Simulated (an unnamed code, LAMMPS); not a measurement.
# Hybrid functionals on liquid HfO2 at 3173 K (129 atoms), part 2 of 4

What does exact exchange change in liquid HfO2 at 3173 K (129 atoms)?

unnamed code; Kohn-Sham DFT, PBE, PAW (set soft_2), plane waves.

The cell: 43 Hf and 86 O. The starting topology of bonds comes from the classical model. Sampling is at Γ alone, for a cell whose shortest periodic width is 12 Å. No spin–orbit coupling is included.

So far. Step 3 (Plane-wave single point): The r.m.s. force component of 1.5 eV/Å and the pressure of -9.2 GPa set the scale for the differences below.

### Step 4. Functional HSE06

HSE06 mixes in a quarter of exact exchange at short range, which counters self-interaction, at a higher cost.

This step: Kohn-Sham DFT, HSE06, PAW (set soft_2), plane waves (unnamed code).

input.yaml

```yaml
crystal:
  lattice:
    - [12.2605, 0.0, 0.0]
    - [0.0, 12.2605, 0.0]
    - [0.0, 0.0, 12.2605]
  atoms:
    [... the 129 atom lines of step 3 ...]
kpoints:
  mp_grid: { grid: [1, 1, 1] }
hamiltonian:
  xc: hse06
scf:
  occupations: { method: gaussian, width: 0.025 }
output:
  forces: true
  stress: true
  populations: true
  dos:
    method: { smearing: { sigma: 0.08 } }
    de: 0.1
    projected: { site_lists: { Hf: [Hf], O: [O] } }
  eigenvalues: true
```

Started as:

```bash
$ dft run input.yaml --threads 5 --pin off --max-ram 76800MiB --backend cuda --events-out ev --progress --plain --runs-dir out
```

The log of the run:

```text
Warning: output.stress: scf.convergence.dr2_threshold = 1e-7 eV (the SCF's general default) is looser than the 1.6e-9 eV advised for a printed stress (1e-10 eV for each atom of the cell: 129, of which 16 are counted). What an SCF threshold leaves in a stress goes as its square root, and in the free energy as the threshold itself, and one threshold admits the most on a small cell: [...]
Warning: output.stress: scf.exx.energy_threshold = 1e-6 eV is looser than the 1.6e-7 eV advised for a stress under a hybrid functional (1e-8 eV for each atom of the cell: 129, of which 16 are counted). Every SCF of the exchange loop can meet its threshold on dr2 while the loop round them stops early: [...]
[...]
GPU FFT provider: cuFFT
GPU libraries: cuBLAS 13.8.2, cuFFT 12.4.0, cuSOLVER 12.3.4
Crystal: 129 atoms, lattice volume = 1842.997 Å³
Basis set: ecut = 420 eV, 36041 PW (Γ), exchange–correlation on 180×180×180 points (8 copies of the dense FFT grid, shifted against one another)
Bands: 981, of which v1, the nominal top of the filled ones, is band 817 counted from 1 (816 counted from 0)
Symmetry: 1 space group operations
[...]
k-points: 1
[...]
GPU buffer pool allocated for 729000 grid points (all kernels)
[...]
SCF iter   1: F=—  HF=-724982.889645 eV  |F-HF|=—  |Δ(HF+E_count)|=         —  Δρ=5.06e-3  dr2=6.17e-1  ethr=1.77e-3  ⟨swp⟩=6.0  Hψ=4068  notcnv=0
[...]
SCF iter   6: F=—  HF=-724982.828838 eV  |F-HF|=—  |Δ(HF+E_count)|=   4.28e-4  Δρ=1.48e-4  dr2=2.71e-4  ethr=1.03e-7  ⟨swp⟩=6.0  Hψ=2159  notcnv=0  defer=6
SCF iter   7: F=-724982.828972 eV  HF=-724982.828960 eV  |F-HF|=1.22e-5  |Δ(HF+E_count)|=   1.22e-4  Δρ=7.09e-5  dr2=5.75e-5  ethr=1.66e-8  ⟨swp⟩=6.0  Hψ=2162  notcnv=0  defer=5
SCF 1 stopped early in 7 iterations: F = -724982.828972 eV  dr2 = 5.75e-5
[...]
GPU FFT provider: cuFFT
GPU libraries: cuBLAS 13.8.2, cuFFT 12.4.0, cuSOLVER 12.3.4
[...]
GPU buffer pool allocated for 729000 grid points (all kernels)
[...]
Exchange kernel: α = 0.2500, screened, ω = 0.2079 Å⁻¹, Wigner–Seitz truncation, v(0) = 985.8438 eV·Å³, q-mesh 1×1×1, nearest image of the exchange supercell L = 12.26 Å, pair-density grid 60×60×60, without the augmentation charges, whose exchange is taken in its separable form (sized by the pseudopotential files, [...]
Frozen-core exchange: fock
SCF iter   1: F=—  HF=-724982.095811 eV  |F-HF|=—  |Δ(HF+E_count)|=         —  Δρ=1.22e-2  dr2=4.22e0  ethr=3.52e-8  ⟨swp⟩=10.0  Hψ=7097  notcnv=0  reapply=1
[...]
SCF iter   8: F=—  HF=-724979.923126 eV  |F-HF|=—  |Δ(HF+E_count)|=   2.25e-3  Δρ=1.45e-4  dr2=4.61e-4  ethr=3.52e-8  ⟨swp⟩=5.0  Hψ=2823  notcnv=0
SCF iter   9: F=-724979.923045 eV  HF=-724979.923083 eV  |F-HF|=3.75e-5  |Δ(HF+E_count)|=   4.31e-5  Δρ=7.20e-5  dr2=2.41e-4  ethr=1.75e-8  ⟨swp⟩=4.0  Hψ=2083  notcnv=0
SCF 2 stopped early in 9 iterations: F = -724979.923045 eV  dr2 = 2.41e-4
  Residual-converged pass: ⟨swp⟩=4.0  Hψ=3117  notcnv=0  max |occ|·‖R‖ = 4.4e-6 eV (tolerance 6.7e-6 eV)  dr2=2.43e-4  dr2_onsite=1.40e-5  max |Δocc| = 0.0e0
[...]
hybrid outer 1: dexx = +9.055e-1 eV, tail = 2.23e-2 eV
GPU FFT provider: cuFFT
GPU libraries: cuBLAS 13.8.2, cuFFT 12.4.0, cuSOLVER 12.3.4
GPU buffer pool allocated for 729000 grid points (all kernels)
[...]
Frozen-core exchange: fock
SCF iter   1: F=—  HF=-724979.876938 eV  |F-HF|=—  |Δ(HF+E_count)|=         —  Δρ=1.83e-4  dr2=7.00e-4  ethr=6.82e-6  ⟨swp⟩=9.0  Hψ=2064  notcnv=0
[...]
SCF iter   9: F=—  HF=-724979.877055 eV  |F-HF|=—  |Δ(HF+E_count)|=   6.87e-8  Δρ=1.17e-6  dr2=2.19e-8  ethr=1.23e-11 (applied; sched 1.00e-12)  ⟨swp⟩=9.0  Hψ=1882  notcnv=0
SCF iter  10: F=-724979.877055 eV  HF=-724979.877055 eV  |F-HF|=1.40e-9  |Δ(HF+E_count)|=   4.42e-9  Δρ=4.21e-7  dr2=1.51e-9  ethr=1.21e-11 (applied; sched 1.00e-12)  ⟨swp⟩=8.0  Hψ=1823  notcnv=0
SCF 3 converged in 10 iterations: F = -724979.877055 eV  dr2 = 1.51e-9
[...]
hybrid outer 2: dexx = +1.194e-4 eV, tail = 2.86e-6 eV, Δε = 9.53e-3 eV (about 2.66e-4 eV left of the loop's levels), ΔF = 1.88e-2 eV/Å (tail 3.99e-3)
GPU FFT provider: cuFFT
GPU libraries: cuBLAS 13.8.2, cuFFT 12.4.0, cuSOLVER 12.3.4
GPU buffer pool allocated for 729000 grid points (all kernels)
[...]
Frozen-core exchange: fock
SCF iter   1: F=—  HF=-724979.877040 eV  |F-HF|=—  |Δ(HF+E_count)|=         —  Δρ=2.74e-6  dr2=1.54e-7  ethr=8.77e-10  ⟨swp⟩=20.0  Hψ=3942  notcnv=6  reapply=1
[...]
SCF iter   3: F=-724979.877040 eV  HF=-724979.877040 eV  |F-HF|=5.59e-9  |Δ(HF+E_count)|=   6.19e-8  Δρ=6.29e-7  dr2=5.95e-9  ethr=1.22e-11 (applied; sched 1.00e-12)  ⟨swp⟩=9.0  Hψ=1819  notcnv=0
SCF 4 converged in 3 iterations: F = -724979.877040 eV  dr2 = 5.95e-9
[...]
hybrid SCF converged: 3 outer / 22 inner (+7 warm-up), last move |dexx| = 6.64e-8 eV, tail = 2.14e-8 eV
Stability not checked: this state was not tested for a lower state beside it, because the functional holds exact exchange (a hybrid, or Hartree-Fock), whose exchange loop this test does not read (fock_operator; see scf.lower_state_search)
Free energy (F): -724979.877040 eV
Frozen-core exchange: fock
[...]
Internal energy: -724979.877040 eV  (E = F + TS)
E sigma→0 (E₀):  -724979.877040 eV
Fermi energy:    12.132146 eV
[...]
Σ components = -724979.877040   (vs F -724979.877040, Δ=0.00e0)
--- Forces (eV/Å), atoms counted from 1 ---
  atom   1  Hf     0.45617262    -1.77579723    -0.29222768
  atom   2  Hf    -0.09343001     0.05337971     1.10436133
  atom   3  Hf    -0.89661378     0.84453921     1.68324864
  atom   4  Hf     0.90268153     0.84783107    -0.57368066
[...]
atom 129  O     -0.76392714    -2.44575186    -0.07402714
  max |Σ_I F_I| component: 6.93e-5 eV/Å
--- Stress (GPa, compression-positive) ---
      -13.381037       0.413737       0.961046
        0.413737     -13.533486      -1.988021
        0.961046      -1.988021     -14.418770
  P = ⅓ Tr σ = -13.7778 GPa (-137.778 kbar)
--- Band table (eV) ---
[...]
--- Löwdin populations: 129 sites ---
  site symbol       q [e]
     0     Hf     24.3278
     1     Hf     24.4763
     2     Hf     24.2453
[...]
128      O      6.7105
  spilling = 0.003275 (of n_electrons = 1634.000000)
```

Elapsed: 2.4 min, on 1 × NVIDIA H100 80GB HBM3 with 5 threads of AMD EPYC 7R13 (Zen 3), shared host; peak memory 9.1 GiB; 9.1 min of CPU time.

That memory is the host's; the program planned up to 9.2 GiB on the GPU.

The program notes that the exchange threshold is loose for the stress and the SCF threshold is loose for the stress.

Forces differ from the reference by 159 meV/Å r.m.s., 11 % of their size; the pressure by -4.6 GPa and the gap by +1.3 eV. It took 2.4 min and 29 cycles; the reference's time can't be set against it, since the two runs asked for unlike analyses.

Read from the output:

| Item | Value |
| --- | --- |
| free energy | -724979.8770 eV |
| free energy per atom | -5619.9990 eV/atom |
| SCF cycles | 29 |
| pressure | -13.78 GPa |
| r.m.s. force component | 1.548 eV/Å |
| longest force | 7.601 eV/Å |
| Fermi energy | 12.13 eV |
| gap (highest filled to lowest empty level) | 2.938 eV |
| spilling of the projection | 0.003275 |

Length of the force by element and coordination:

```csv
element,coordination,atoms,mean length of the force (eV/Å),spread,least,most
Hf,all,43,2.79,1.34,0.644,7.60
Hf,5,11,3.00,1.03,1.43,4.70
Hf,6,27,2.84,1.42,0.644,7.60
Hf,7,5,2.09,1.30,0.849,4.51
O,all,86,2.23,1.00,0.333,5.40
O,2,17,2.51,1.08,1.06,4.38
O,3,59,2.18,0.987,0.333,5.40
O,4,9,2.11,0.875,0.566,3.71
O,5,1,1.59,0,1.59,1.59
```

Löwdin charges by element and coordination (they lack the spilled electrons, 0.041 e an atom on average):

```csv
element,coordination,atoms,mean charge (e),spread,least,most
Hf,all,43,1.62,0.0735,1.46,1.75
Hf,5,11,1.64,0.0797,1.46,1.73
Hf,6,27,1.61,0.07,1.47,1.75
Hf,7,5,1.62,0.0668,1.52,1.68
O,all,86,-0.746,0.0445,-0.852,-0.653
O,2,17,-0.747,0.0438,-0.836,-0.667
O,3,59,-0.744,0.0465,-0.852,-0.653
O,4,9,-0.754,0.0272,-0.813,-0.703
O,5,1,-0.798,0,-0.798,-0.798
```

Density of states as counts of states in windows of 1 eV (from the Fermi level), total and the larger projections:

| from (eV) | to (eV) | total | O p | Hf d | Hf f |
| --- | --- | --- | --- | --- | --- |
| -18 | -17 | 150.5 | 0.2 | 0.1 | 149.8 |
| -17 | -16 | 241.8 | 0.4 | 0.1 | 240.4 |
| -16 | -15 | 159.1 | 0.4 | 0.1 | 158.1 |
| -15 | -14 | 50.6 | 0.1 | 0.0 | 50.2 |
| -14 | -9 | 0.0 | 0.0 | 0.0 | 0.0 |
| -9 | -8 | 7.9 | 5.7 | 1.5 | 0.0 |
| -8 | -7 | 62.3 | 44.9 | 12.7 | 0.1 |
| -7 | -6 | 94.9 | 71.5 | 18.9 | 0.2 |
| -6 | -5 | 96.6 | 77.6 | 14.4 | 0.2 |
| -5 | -4 | 102.1 | 87.0 | 10.8 | 0.2 |
| -4 | -3 | 90.9 | 81.5 | 6.4 | 0.2 |
| -3 | -2 | 54.5 | 49.8 | 3.1 | 0.1 |
| -2 | -1 | 6.8 | 6.3 | 0.3 | 0.0 |
| -1 | 1 | 0.0 | 0.0 | 0.0 | 0.0 |
| 1 | 2 | 7.3 | 0.8 | 4.9 | 0.0 |
| 2 | 3 | 47.4 | 4.6 | 37.5 | 0.0 |
| 3 | 4 | 79.5 | 8.5 | 62.3 | 0.0 |
| 4 | 5 | 84.7 | 10.8 | 62.5 | 0.0 |

The curve was stored every 0.10 eV, coarse against its broadening of 0.08 eV, so these counts are rough.

Between -26 and -18 eV lie 172 more states.

The stored curve holds about 1290 of the 1634 electrons; the rest, give or take the few that broadening carries across the Fermi level, lie in deeper levels below its range.

The levels nearest the highest filled one (over half full), pooled over k-points and spins:

```csv
level less the highest filled one (eV),occupation
-0.658,2
-0.627,2
-0.575,2
-0.506,2
-0.196,2
0,2
2.94,0
3.23,0
3.38,0
3.41,0
3.50,0
3.62,0
```

### Step 5. Functional r2SCAN (500 eV)

The meta-GGA r2SCAN uses the kinetic energy density as well as the density and its gradient. Besides, the cutoff goes from 420 to 500 eV.

This step: Kohn-Sham DFT, r2SCAN, PAW (set soft_2), plane waves (unnamed code).

input.yaml, as its differences from that of step 4:

```diff
@@ -10,3 +10,3 @@
 hamiltonian:
-  xc: hse06
+  xc: r2scan
 scf:
```

The log of the run:

```text
[...]
GPU FFT provider: cuFFT
GPU libraries: cuBLAS 13.8.2, cuFFT 12.4.0, cuSOLVER 12.3.4
Crystal: 129 atoms, lattice volume = 1842.997 Å³
Basis set: ecut = 500 eV, 46753 PW (Γ), exchange–correlation on 360×360×360 points (64 copies of the dense FFT grid, shifted against one another)
Bands: 981, of which v1, the nominal top of the filled ones, is band 817 counted from 1 (816 counted from 0)
Symmetry: 1 space group operations
[...]
k-points: 1
[...]
GPU buffer pool allocated for 729000 grid points (all kernels)
[...]
SCF iter   1: F=—  HF=-725605.241924 eV  |F-HF|=—  |Δ(HF+E_count)|=         —  Δρ=1.26e-2  dr2=3.54e0  dr2_τ=8.44e0  ethr=1.77e-3  ⟨swp⟩=5.0  Hψ=3028  notcnv=0  defer=104
[...]
SCF iter  11: F=—  HF=-725606.267708 eV  |F-HF|=—  |Δ(HF+E_count)|=   1.93e-7  Δρ=2.84e-6  dr2=1.42e-7  dr2_τ=1.64e-8  ethr=6.12e-12  ⟨swp⟩=11.0  Hψ=4588  notcnv=0
SCF iter  12: F=-725606.267708 eV  HF=-725606.267708 eV  |F-HF|=1.96e-8  |Δ(HF+E_count)|=   5.09e-8  Δρ=1.27e-6  dr2=3.14e-8  dr2_τ=3.92e-9  ethr=6.12e-12  ⟨swp⟩=4.0  Hψ=2918  notcnv=0
SCF 1 converged in 12 iterations: F = -725606.267708 eV  dr2 = 3.14e-8
[...]
SCF converged after 12 iterations
Free energy (F): -725606.267708 eV
[...]
Internal energy: -725606.267708 eV  (E = F + TS)
E sigma→0 (E₀):  -725606.267708 eV
Fermi energy:    12.279054 eV
[...]
Σ components = -725606.267708   (vs F -725606.267708, Δ=0.00e0)
--- Forces (eV/Å), atoms counted from 1 ---
  atom   1  Hf     0.49930081    -1.76974569    -0.31366077
  atom   2  Hf    -0.10499047     0.10149509     1.06423074
  atom   3  Hf    -0.84543288     0.85181022     1.69022637
  atom   4  Hf     0.99479918     0.87798449    -0.48974138
[...]
atom 129  O     -0.73528011    -2.33920290    -0.17062262
  max |Σ_I F_I| component: 7.26e-5 eV/Å
--- Stress (GPa, compression-positive) ---
      -13.503025       0.399507       0.931466
        0.399507     -13.542535      -1.891075
        0.931466      -1.891075     -14.441837
  P = ⅓ Tr σ = -13.8291 GPa (-138.291 kbar)
--- Band table (eV) ---
[...]
--- Löwdin populations: 129 sites ---
  site symbol       q [e]
     0     Hf     24.3927
     1     Hf     24.5283
     2     Hf     24.3204
[...]
128      O      6.6854
  spilling = 0.003044 (of n_electrons = 1634.000000)
```

Elapsed: 7.1 s, on 1 × NVIDIA H100 80GB HBM3 with 5 threads; peak memory 1.6 GiB.

That memory is the host's; the program planned up to 7.7 GiB on the GPU.

Forces differ from the reference by 104 meV/Å r.m.s., 7.1 % of their size; the pressure by -4.6 GPa and the gap by +0.36 eV.

### Step 6. Functional LDA

LDA has no gradient correction and tends to overbind.

This step: Kohn-Sham DFT, LDA, PAW (set soft_2), plane waves (unnamed code).

input.yaml, as its differences from that of step 5:

```diff
@@ -10,3 +10,3 @@
 hamiltonian:
-  xc: r2scan
+  xc: lda
 scf:
```

The log of the run:

```text
[...]
GPU FFT provider: cuFFT
GPU libraries: cuBLAS 13.8.2, cuFFT 12.4.0, cuSOLVER 12.3.4
Crystal: 129 atoms, lattice volume = 1842.997 Å³
Basis set: ecut = 420 eV, 36041 PW (Γ)
Bands: 981, of which v1, the nominal top of the filled ones, is band 817 counted from 1 (816 counted from 0)
Symmetry: 1 space group operations
[...]
k-points: 1
[...]
GPU buffer pool allocated for 729000 grid points (all kernels)
[...]
SCF iter   1: F=—  HF=-713419.798616 eV  |F-HF|=—  |Δ(HF+E_count)|=         —  Δρ=1.88e-2  dr2=6.70e0  ethr=1.77e-3  ⟨swp⟩=5.0  Hψ=3031  notcnv=0  defer=95
[...]
SCF iter  11: F=—  HF=-713418.342288 eV  |F-HF|=—  |Δ(HF+E_count)|=   2.77e-7  Δρ=7.52e-6  dr2=1.01e-6  ethr=5.53e-11  ⟨swp⟩=2.0  Hψ=1639  notcnv=0  defer=159
SCF iter  12: F=-713418.342287 eV  HF=-713418.342287 eV  |F-HF|=4.89e-8  |Δ(HF+E_count)|=   1.67e-7  Δρ=2.02e-6  dr2=7.98e-8  ethr=6.12e-12  ⟨swp⟩=8.0  Hψ=4410  notcnv=0
SCF 1 converged in 12 iterations: F = -713418.342287 eV  dr2 = 7.98e-8
[...]
SCF converged after 12 iterations
Free energy (F): -713418.342287 eV
[...]
Internal energy: -713418.342287 eV  (E = F + TS)
E sigma→0 (E₀):  -713418.342287 eV
Fermi energy:    11.901986 eV
[...]
Σ components = -713418.342287   (vs F -713418.342287, Δ=0.00e0)
--- Forces (eV/Å), atoms counted from 1 ---
  atom   1  Hf     0.47181191    -1.70351711    -0.32379036
  atom   2  Hf    -0.00349948     0.05940371     1.19769887
  atom   3  Hf    -0.80830462     0.74991940     1.48213110
  atom   4  Hf     0.83519357     0.84515208    -0.33263813
[...]
atom 129  O     -0.78086992    -2.17024203     0.03349964
  max |Σ_I F_I| component: 3.06e-5 eV/Å
--- Stress (GPa, compression-positive) ---
      -18.488921       0.372535       0.804193
        0.372535     -18.725770      -1.827050
        0.804193      -1.827050     -19.383365
  P = ⅓ Tr σ = -18.8660 GPa (-188.660 kbar)
--- Band table (eV) ---
[...]
--- Löwdin populations: 129 sites ---
  site symbol       q [e]
     0     Hf     24.5480
     1     Hf     24.6824
     2     Hf     24.4776
[...]
128      O      6.6117
  spilling = 0.002985 (of n_electrons = 1634.000000)
```

It took 4.9 s on 1 × NVIDIA H100 80GB HBM3 with 5 threads; peak memory 1.4 GiB; 6.9 s of CPU time.

That memory is the host's; the program planned up to 6.6 GiB on the GPU.

Forces differ from the reference by 184 meV/Å r.m.s., 13 % of their size; the pressure by -9.7 GPa and the gap by -0.10 eV.

### Step 7. Functional PBE0

PBE0 mixes in a quarter of exact exchange at all ranges.

This step: Kohn-Sham DFT, PBE0, PAW (set soft_2), plane waves (unnamed code).

input.yaml, as its differences from that of step 6:

```diff
@@ -10,3 +10,3 @@
 hamiltonian:
-  xc: lda
+  xc: pbe0
 scf:
```

The log of the run:

```text
[...]
GPU FFT provider: cuFFT
GPU libraries: cuBLAS 13.8.2, cuFFT 12.4.0, cuSOLVER 12.3.4
Crystal: 129 atoms, lattice volume = 1842.997 Å³
Basis set: ecut = 420 eV, 36041 PW (Γ), exchange–correlation on 180×180×180 points (8 copies of the dense FFT grid, shifted against one another)
Bands: 981, of which v1, the nominal top of the filled ones, is band 817 counted from 1 (816 counted from 0)
Symmetry: 1 space group operations
[...]
k-points: 1
[...]
GPU buffer pool allocated for 729000 grid points (all kernels)
[...]
SCF iter   1: F=—  HF=-724982.849286 eV  |F-HF|=—  |Δ(HF+E_count)|=         —  Δρ=5.05e-3  dr2=6.17e-1  ethr=1.77e-3  ⟨swp⟩=6.0  Hψ=4068  notcnv=0
[...]
SCF iter   6: F=—  HF=-724982.789101 eV  |F-HF|=—  |Δ(HF+E_count)|=   3.19e-4  Δρ=1.53e-4  dr2=3.02e-4  ethr=1.12e-7  ⟨swp⟩=6.0  Hψ=2140  notcnv=0  defer=6
SCF iter   7: F=-724982.789233 eV  HF=-724982.789209 eV  |F-HF|=2.33e-5  |Δ(HF+E_count)|=   1.08e-4  Δρ=7.09e-5  dr2=5.26e-5  ethr=1.85e-8  ⟨swp⟩=6.0  Hψ=2112  notcnv=0  defer=5
SCF 1 stopped early in 7 iterations: F = -724982.789233 eV  dr2 = 5.26e-5
[...]
GPU FFT provider: cuFFT
GPU libraries: cuBLAS 13.8.2, cuFFT 12.4.0, cuSOLVER 12.3.4
[...]
GPU buffer pool allocated for 729000 grid points (all kernels)
[...]
Exchange kernel: α = 0.2500, full range, Wigner–Seitz truncation, v(0) = 5151.8029 eV·Å³, q-mesh 1×1×1, nearest image of the exchange supercell L = 12.26 Å, pair-density grid 60×60×60, without the augmentation charges, whose exchange is taken in its separable form (sized by the pseudopotential files, [...]
Frozen-core exchange: fock
SCF iter   1: F=—  HF=-724890.084736 eV  |F-HF|=—  |Δ(HF+E_count)|=         —  Δρ=1.18e-2  dr2=4.01e0  ethr=3.22e-8  ⟨swp⟩=12.0  Hψ=7133  notcnv=0  reapply=1
[...]
SCF iter   7: F=—  HF=-724888.306630 eV  |F-HF|=—  |Δ(HF+E_count)|=   2.54e-2  Δρ=6.36e-4  dr2=7.13e-3  ethr=3.22e-8  ⟨swp⟩=5.0  Hψ=3828  notcnv=0
SCF iter   8: F=-724888.304605 eV  HF=-724888.304733 eV  |F-HF|=1.28e-4  |Δ(HF+E_count)|=   1.90e-3  Δρ=1.43e-4  dr2=4.31e-4  ethr=3.22e-8  ⟨swp⟩=5.0  Hψ=2843  notcnv=0
SCF 2 stopped early in 8 iterations: F = -724888.304605 eV  dr2 = 4.31e-4
[...]
hybrid outer 1: dexx = +1.205e0 eV, tail = 2.51e-2 eV
GPU FFT provider: cuFFT
GPU libraries: cuBLAS 13.8.2, cuFFT 12.4.0, cuSOLVER 12.3.4
GPU buffer pool allocated for 729000 grid points (all kernels)
[...]
Frozen-core exchange: fock
SCF iter   1: F=—  HF=-724888.259331 eV  |F-HF|=—  |Δ(HF+E_count)|=         —  Δρ=1.77e-4  dr2=3.99e-4  ethr=7.69e-6  ⟨swp⟩=9.0  Hψ=2064  notcnv=0
[...]
SCF iter   9: F=—  HF=-724888.259527 eV  |F-HF|=—  |Δ(HF+E_count)|=   1.53e-7  Δρ=1.29e-6  dr2=2.40e-8  ethr=1.22e-11 (applied; sched 1.00e-12)  ⟨swp⟩=10.0  Hψ=2098  notcnv=0
SCF iter  10: F=-724888.259527 eV  HF=-724888.259527 eV  |F-HF|=1.63e-9  |Δ(HF+E_count)|=   6.40e-9  Δρ=4.38e-7  dr2=3.01e-9  ethr=1.23e-11 (applied; sched 1.00e-12)  ⟨swp⟩=7.0  Hψ=1813  notcnv=0
SCF 3 converged in 10 iterations: F = -724888.259527 eV  dr2 = 3.01e-9
[...]
GPU FFT provider: cuFFT
GPU libraries: cuBLAS 13.8.2, cuFFT 12.4.0, cuSOLVER 12.3.4
GPU buffer pool allocated for 729000 grid points (all kernels)
[...]
Frozen-core exchange: fock
SCF iter   1: F=—  HF=-724888.259516 eV  |F-HF|=—  |Δ(HF+E_count)|=         —  Δρ=3.11e-6  dr2=1.79e-7  ethr=8.65e-10  ⟨swp⟩=20.0  Hψ=3936  notcnv=3  reapply=1
[...]
SCF iter   3: F=-724888.259516 eV  HF=-724888.259516 eV  |F-HF|=8.15e-9  |Δ(HF+E_count)|=   7.64e-8  Δρ=6.50e-7  dr2=8.23e-9  ethr=1.24e-11 (applied; sched 1.00e-12)  ⟨swp⟩=10.0  Hψ=1827  notcnv=0
SCF 4 converged in 3 iterations: F = -724888.259516 eV  dr2 = 8.23e-9
[...]
Free energy (F): -724888.259516 eV
Frozen-core exchange: fock
[...]
Internal energy: -724888.259516 eV  (E = F + TS)
E sigma→0 (E₀):  -724888.259516 eV
Fermi energy:    12.116166 eV
[...]
Σ components = -724888.259516   (vs F -724888.259516, Δ=0.00e0)
--- Forces (eV/Å), atoms counted from 1 ---
  atom   1  Hf     0.46321907    -1.77760351    -0.29331802
  atom   2  Hf    -0.09866105     0.05531359     1.10034411
  atom   3  Hf    -0.89757505     0.85027048     1.69440002
  atom   4  Hf     0.91978849     0.85007585    -0.58251211
[...]
atom 129  O     -0.76106371    -2.44798532    -0.08123391
  max |Σ_I F_I| component: 1.09e-4 eV/Å
--- Stress (GPa, compression-positive) ---
      -13.386203       0.408848       0.967609
        0.408848     -13.524962      -1.989727
        0.967609      -1.989727     -14.419249
  P = ⅓ Tr σ = -13.7768 GPa (-137.768 kbar)
--- Band table (eV) ---
[...]
--- Löwdin populations: 129 sites ---
  site symbol       q [e]
     0     Hf     24.3240
     1     Hf     24.4729
     2     Hf     24.2409
[...]
128      O      6.7124
  spilling = 0.003286 (of n_electrons = 1634.000000)
```

It took 2.3 min on 1 × NVIDIA H100 80GB HBM3 with 5 threads; peak memory 9 GiB.

That memory is the host's; the program planned up to 9.2 GiB on the GPU.

Forces differ from the reference by 158 meV/Å r.m.s., 11 % of their size; the pressure by -4.6 GPa and the gap by +2.1 eV. It took 2.3 min and 28 cycles; the reference's time can't be set against it, since the two runs asked for unlike analyses.

(Part 2 of 4 ends here.)

[Logs are printed without paths, hosts, clocks, repeated set-up lines and the standing remarks that a program may print on its own settings, such as how far it seeks lower states.]

[Hosts, paths, dates, database ids (printed as entryN), source tags and the programs' standing remarks are cut or masked in the printed files.]
